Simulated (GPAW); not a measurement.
# 1T-HgClI monolayer: dipole along the normal against field, fitted and tested on a withheld row

System: 1T-HgClI monolayer, 1 I, 1 Hg and 1 Cl in the cell. Cell as run: a = 4.210, b = 4.210, c = 21.172 Å, angles 90.0, 90.0, 120.0°, 3 atoms. From the study “1T-HgClI monolayer in an electric field”.

Method: GPAW, PAW setups; layer in a repeated cell with vacuum, relaxation of atoms and in-plane cell; induced dipole against applied field (GPAW 26.7.0). Settings shared by all rows: cutoff 400 eV. The levels nearest the Fermi level on the mesh lie 1.64 eV apart, so the slab is gapped there: the smearing puts the Fermi level inside the gap, and from either face the ionisation energy is the work function plus 0.85 eV. Both are Kohn-Sham levels on the mesh, and semilocal gaps are too small, so the affinity tends to come out too large and the ionisation energy too small. The relaxation of atoms and cell ran in a fully periodic cell without the dipole layer, so the atoms of this polar layer felt a small spurious field. The layer's cell and atoms come from the relaxation; spin-orbit coupling and temperature are left out.

Results; the value marked ? is withheld:

```tsv
field (V/Å)	dipole along the normal (e·Å)
-0.2	-0.1479
-0.1	-0.1073
-0.05	-0.0870
0	-0.0667
0.05	?
0.1	-0.0261
0.2	0.0145
0.3	0.0553
```

Fit the rows given and predict the dipole along the normal at field = 0.05 V/Å.

**Law.** In a weak field the induced dipole is proportional to the field, so the points should lie on a straight line whose intercept is the permanent dipole. In symbols, p = c0 + c1 F, with dipole along the normal in e·Å.

**Fit.** Least squares on 7 rows: the means are 0.0357143 for F and -0.0521714 for the value; the sums about the means are Sxx = 0.183571 and Sxy = 0.0745829. So c1 = Sxy/Sxx = 0.406288 and c0 = -0.0521714 − c1 × 0.0357143 = -0.066682.

```tsv
field (V/Å)	computed	fit	computed − fit
-0.2	-0.1479	-0.14794	0.00004
-0.1	-0.1073	-0.10731	0.00001
-0.05	-0.0870	-0.08700	0.00000
0	-0.0667	-0.06668	-0.00002
0.1	-0.0261	-0.02605	-0.00005
0.2	0.0145	0.01458	-0.00008
0.3	0.0553	0.05520	0.00010
```

The slope, 0.406 e Å²/V, is the response of the cell; times 14.40 eV Å it is a polarisability volume α of 5.85 Å³. Over the cell's area of 15.35 Å², 4πα/A = 4.79 Å, which in a slab model is d (1 − 1/ε).

**Prediction.** At field = 0.05 V/Å the law predicts -0.04637 e·Å. The computed value is -0.0465 e·Å, 0.00013 below the prediction (0.3 % of it). The row lies between fitted rows, so this is an interpolation. The miss is 2.5 times the rms residual of the fit, 0.00005.

Wall times in the study that this comes from, which may hold more runs than are used here (GPAW, whole script, PBE, HgICl, 3 atoms, k-mesh 9×9, cutoff 400 eV): 8 runs, 40 s to 2.7 min each, on 1 thread of Arm Neoverse V1, shared host.

[Logs are printed without paths, hosts, clocks, repeated set-up lines and the standing remarks that a program may print on its own settings, such as how far it seeks lower states.]

[Hosts, paths, dates, database ids (printed as entryN), source tags and the programs' standing remarks are cut or masked in the printed files.]
